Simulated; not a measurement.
**Amorphous As2Se3: valence band and core levels**

Aim: make a small model of amorphous As2Se3 and see how disorder spreads its core levels and valence spectrum.

Method: DFT, PBE, plane-wave PAW, scalar-relativistic; PAW set soft_1.

## 1. Starting point

The cell holds 35 atoms: 14 As and 21 Se. Its edges and angles: a = 9.924 Å, b = 9.924 Å, c = 9.924 Å, α = 90.0°, β = 90.0°, γ = 90.0°. How the cell was made: glass; density 4.6 g/cm³; hottest run set to 1600 K; random start, relaxed, three short dynamics runs, relaxed.

## 2. Relaxing the atoms

Random starting positions are first pushed apart, with loose settings.

Input file input.yaml:

```yaml
crystal:
  lattice:
    - [9.9238207262, 0.0, 0.0]
    - [0.0, 9.9238207262, 0.0]
    - [0.0, 0.0, 9.9238207262]
  atoms:
    - { symbol: As, position: [0.6250954666, 0.897213801, 0.7756856902] }
    - { symbol: As, position: [0.22520719, 0.3001662849, 0.8735534454] }
    - { symbol: As, position: [0.0052653046, 0.8212284184, 0.7970694288] }
    - { symbol: As, position: [0.4679349528, 0.3030324268, 0.2784256121] }
    - { symbol: As, position: [0.2548695877, 0.4450763059, 0.504548259] }
    - { symbol: As, position: [0.6221792294, 0.9889601477, 0.2153086982] }
    - { symbol: As, position: [0.1602120339, 0.6125396043, 0.043942008] }
    - { symbol: As, position: [0.9171677732, 0.6292262545, 0.5141176466] }
    - { symbol: As, position: [0.4968734354, 0.247514922, 0.0117940255] }
    - { symbol: As, position: [0.3695363106, 0.0037342421, 0.8300477298] }
    - { symbol: As, position: [0.7417709474, 0.0914956051, 0.5411438214] }
    - { symbol: As, position: [0.6050562538, 0.6379965808, 0.6764502438] }
    - { symbol: As, position: [0.1507880192, 0.4403134672, 0.2395639618] }
    - { symbol: As, position: [0.8740770261, 0.6622147383, 0.1316158158] }
    - { symbol: Se, position: [0.8450743209, 0.9449481711, 0.9039167882] }
    - { symbol: Se, position: [0.0380572867, 0.8762188081, 0.4677302168] }
    - { symbol: Se, position: [0.5476351992, 0.3221633098, 0.7513249199] }
    - { symbol: Se, position: [0.0251968708, 0.3721852726, 0.0303502944] }
    - { symbol: Se, position: [0.4282202464, 0.5237401079, 0.8728092086] }
    - { symbol: Se, position: [0.5130035828, 0.7258494206, 0.2264234827] }
    - { symbol: Se, position: [0.3460614391, 0.9481240614, 0.5733327176] }
    - { symbol: Se, position: [0.4116461499, 0.9227595762, 0.0687153521] }
    - { symbol: Se, position: [0.7170859043, 0.6296221828, 0.9715607085] }
    - { symbol: Se, position: [0.0618654182, 0.4115168235, 0.7640300884] }
    - { symbol: Se, position: [0.0302888339, 0.0202155734, 0.252768678] }
    - { symbol: Se, position: [0.2485697732, 0.1875033344, 0.5670558184] }
    - { symbol: Se, position: [0.0962456776, 0.661191461, 0.6319547247] }
    - { symbol: Se, position: [0.823885489, 0.8035126991, 0.3271682079] }
    - { symbol: Se, position: [0.7631809514, 0.1310789883, 0.1332066423] }
    - { symbol: Se, position: [0.1306842458, 0.0812623111, 0.9063923654] }
    - { symbol: Se, position: [0.9699075736, 0.2078176671, 0.5064760162] }
    - { symbol: Se, position: [0.8890728937, 0.3771387457, 0.266901142] }
    - { symbol: Se, position: [0.0624539129, 0.6829132554, 0.2461636596] }
    - { symbol: Se, position: [0.6171288331, 0.4063122699, 0.4175955692] }
    - { symbol: Se, position: [0.2880065728, 0.3054911116, 0.0770172667] }
kpoints:
  mp_grid: { grid: [1, 1, 1] }
scf:
  occupations: { method: fermi_dirac, width: 0.1 }
  n_extra_bands: 23
hamiltonian:
  xc: pbe
  pseudopotentials: { kind: paw, paw: { folder: soft_1 } }
output:
  forces: true
basis:
  ecutwfc: 320
relax:
  f_tol: 0.2
  max_steps: 25
```

Run with:

```bash
> dft run input.yaml --threads 8 --pin off --max-ram 23552MiB --backend cpu --events-out ev --progress --plain --runs-dir out
```

Numbers of over 12 decimals in the logs are rounded to 6 here.

Log:

```text
Warning: basis.ecutwfc = 320 eV is below the records' recommended 420 eV, and the density's cutoff is lower with it unless basis.ecutrho_ratio is high enough to keep the records' density cutoff: compare with a run at a higher cutoff
scf.n_extra_bands = 23 over 273 filled bands (N_el = 546.0): the run solves 296 bands
Engine: dft, aarch64-unknown-linux-gnu
Pseudopotentials: kind: paw
Pseudopotential: As, paw, valence charge 15, recommended cutoff 420 eV (normal), soft_1/As.paw
Pseudopotential: Se, paw, valence charge 16, recommended cutoff 420 eV (normal), soft_1/Se.paw
Functional definition: PBE
  parameter kappa = 0.804
  parameter beta = 0.066725
  exchange = pbe_x(kappa = kappa, mu = beta*pi^2/3)
  correlation = pbe_c(beta = beta)
Crystal: 35 atoms, lattice volume = 977.320 Å³
Basis set: ecut = 320 eV, 12797 PW (Γ), exchange–correlation on 120×120×120 points (8 copies of the dense FFT grid, shifted against one another)
Bands: 296, of which v1, the nominal top of the filled ones, is band 273 counted from 1 (272 counted from 0)
Symmetry: 1 space group operations
Space group: P1 (ITA 1), of the structure as read, at distance tolerance 9.9e-5 Å
k-points: 1
Non-local potential: As, projectors of the file, l = 0: 2, l = 1: 2, l = 2: 3, l = 3: 1
Non-local potential: Se, projectors of the file, l = 0: 2, l = 1: 2, l = 2: 3, l = 3: 1
PAW form: soft (Blöchl's): semilocal exchange-correlation on the pseudo side does not see the compensation charge
PAW one-centre angular grid: As, 590 points (default); XC on 64 Gauss nodes
PAW one-centre angular grid: Se, 590 points (default); XC on 64 Gauss nodes
Initial density: superposition of atomic densities (chi_scale 0.1, normalization cell, long waves kept (reshape's long-wave potential 0.33 eV rms))
Initial wavefunctions: pseudopotential atomic-orbital guess
Functional: x = pbe(κ = 0.804, μ = 0.219515), c = pbe(β = 0.066725)
SCF iter   1: F=—  HF=-182823.452851 eV  |F-HF|=—  |Δ(HF+E_count)|=         —  Δρ=4.18e-2  dr2=9.96e1  ethr=3.10e-3  ⟨swp⟩=5.0  Hψ=1052  notcnv=0
preconditioner: auto → LDOS  [metal: Δε(μ)=0.105 eV  Ē_g=7.189 eV  σ=0.100 eV  W_gap=0.25  n_scr=250 (ndim 8)  ℏωp=16.6 eV  f_vac=0.130  D(μ)=27.33/eV (n_scr^D=178)  β→1.0]
SCF iter   2: F=—  HF=-182814.944369 eV  |F-HF|=—  |Δ(HF+E_count)|=    8.51e0  Δρ=2.16e-2  dr2=1.24e1  ethr=3.10e-3  ⟨swp⟩=3.0  Hψ=493  notcnv=0
SCF iter   3: F=—  HF=-182813.261032 eV  |F-HF|=—  |Δ(HF+E_count)|=    1.68e0  Δρ=6.32e-3  dr2=1.04e0  ethr=2.26e-3  ⟨swp⟩=5.0  Hψ=772  notcnv=0
SCF iter   4: F=—  HF=-182813.074150 eV  |F-HF|=—  |Δ(HF+E_count)|=   1.87e-1  Δρ=1.79e-3  dr2=8.88e-2  ethr=1.91e-4  ⟨swp⟩=2.0  Hψ=493  notcnv=0
SCF iter   5: F=—  HF=-182813.068322 eV  |F-HF|=—  |Δ(HF+E_count)|=   5.83e-3  Δρ=7.12e-4  dr2=1.07e-2  ethr=1.63e-5  ⟨swp⟩=2.0  Hψ=474  notcnv=0
[...]
relax step   2: F+E_penalty+E_count = -182819.15882096 eV  Δ(F+E_penalty+E_count) = -6.091e0 eV  max|allowed force component| = 2.171e0 eV/Å  Δτ_max = 0.1948 Å  (6 SCF iters, dr2 threshold 1.00e-4 eV, accepted)
relax step   5: F+E_penalty+E_count = -182827.04325274 eV  Δ(F+E_penalty+E_count) = -1.804e0 eV  max|allowed force component| = 9.959e-1 eV/Å  Δτ_max = 0.1950 Å  (6 SCF iters, dr2 threshold 1.00e-4 eV, accepted)
relax step  10: F+E_penalty+E_count = -182831.56892843 eV  Δ(F+E_penalty+E_count) = -7.429e-1 eV  max|allowed force component| = 3.592e-1 eV/Å  Δτ_max = 0.1953 Å  (6 SCF iters, dr2 threshold 1.00e-4 eV, accepted)
relax step  15: F+E_penalty+E_count = -182832.97578573 eV  Δ(F+E_penalty+E_count) = -1.105e-1 eV  max|allowed force component| = 1.847e-1 eV/Å  Δτ_max = 0.1975 Å  (9 SCF iters, accepted)
relax step  20: F+E_penalty+E_count = -182833.53020475 eV  Δ(F+E_penalty+E_count) = -7.962e-2 eV  max|allowed force component| = 2.306e-1 eV/Å  Δτ_max = 0.1162 Å  (7 SCF iters, dr2 threshold 6.58e-5 eV, accepted)
relax step  25: F+E_penalty+E_count = -182834.10168398 eV  Δ(F+E_penalty+E_count) = -1.460e-1 eV  max|allowed force component| = 2.652e-1 eV/Å  Δτ_max = 0.1932 Å  (10 SCF iters, accepted)
Step failed. What follows is not a result of the run: it is the report of the last solve that finished, which converged after 10 SCF iterations.
Free energy (F): -182834.101684 eV
Harris-Foulkes:  -182834.101684 eV  (|F-HF|=6.03e-8)
Internal energy: -182834.008650 eV  (E = F + TS)
E sigma→0 (E₀):  -182834.055167 eV
Entropy (-TS):   -0.093034 eV (-2.658 meV/atom)
Fermi energy:    6.426237 eV
--- Per-component energies (eV) ---
  E_band       = -12894.211791
  E_kinetic    = 3630.173307
  E_local      = -94537.087553  (includes V_loc(G=0)·N_el)
  E_nonlocal   = -12901.876739
  E_hartree    = 49697.955236
  E_xc         = -2747.265265
  E_vxc        = -2894.894621  (∫ρ·V_xc dr)
  E_paw        = -72947.723905  (= ΣΔE_a)
  E_vpaw       = -5586.513726  (= ΣTr[D̂ρ^β])
  E_aug_tail   = 0.075245  (compensation charges beyond the density's cutoff)
  E_ewald      = -53028.258976
  E_smearing   = -0.093034  (= −TS)
  E_closure    = -0.000000  (closes the sum)
  Σ components = -182834.101684   (vs F -182834.101684, Δ=0.00e0)
--- Forces (eV/Å), atoms counted from 1 ---
  atom   1  As    -0.01773596    -0.03134424    -0.26519518
  atom   2  As    -0.00977787     0.06463129    -0.02679627
  atom   3  As     0.09060404    -0.04199989     0.02379872
  atom   4  As     0.04202092     0.01453713    -0.16094892
  atom   5  As    -0.03939837     0.04472856    -0.07935146
  atom   6  As    -0.04895229    -0.03196179     0.10172180
  atom   7  As     0.00062768     0.06744406    -0.02357166
  atom   8  As    -0.07731945    -0.03957864     0.11501864
[...]
atom  32  Se     0.02283601     0.07127158     0.17426087
  atom  33  Se    -0.02152339    -0.13824650     0.03992750
  atom  34  Se    -0.03383724    -0.03150809    -0.06665405
  atom  35  Se     0.07253164    -0.03413740     0.05177042
  max |Σ_I F_I| component: 6.22e-5 eV/Å
End of that report.
Error: geometry relaxation did not converge after 25 steps: max|allowed force component| = 2.65e-1 eV/Å (threshold 2.0e-1). Raise `relax.max_steps` over both its present limit and 25, loosen `relax.f_tol`, or start from a geometry closer to equilibrium. Where this run's directory can be resumed (`checkpoint.write`), a resume goes on for up to `relax.max_steps` more
```

The job ended after 66 s (8 threads of Arm Neoverse V1, shared host; peak memory 0.96 GiB).

The run stopped before the relaxation met all its tests.

The program's message: “Error: geometry relaxation did not converge after 25 steps: max|allowed force component| = 2.65e-1 eV/Å (threshold 2.0e-1). Raise `relax.max_steps` over both its present limit and 25, loosen `relax.f_ …”

(Continued in part 2 of 7.)

[Logs are printed without paths, hosts, clocks, repeated set-up lines and the standing remarks that a program may print on its own settings, such as how far it seeks lower states.]

[Hosts, paths, dates, database ids (printed as entryN), source tags and the programs' standing remarks are cut or masked in the printed files.]

[Maps of the electrostatic potential energy from the program leave out the sawtooth potential of an applied field or a dipole correction, so their vacuum need not be flat; work functions include it.]
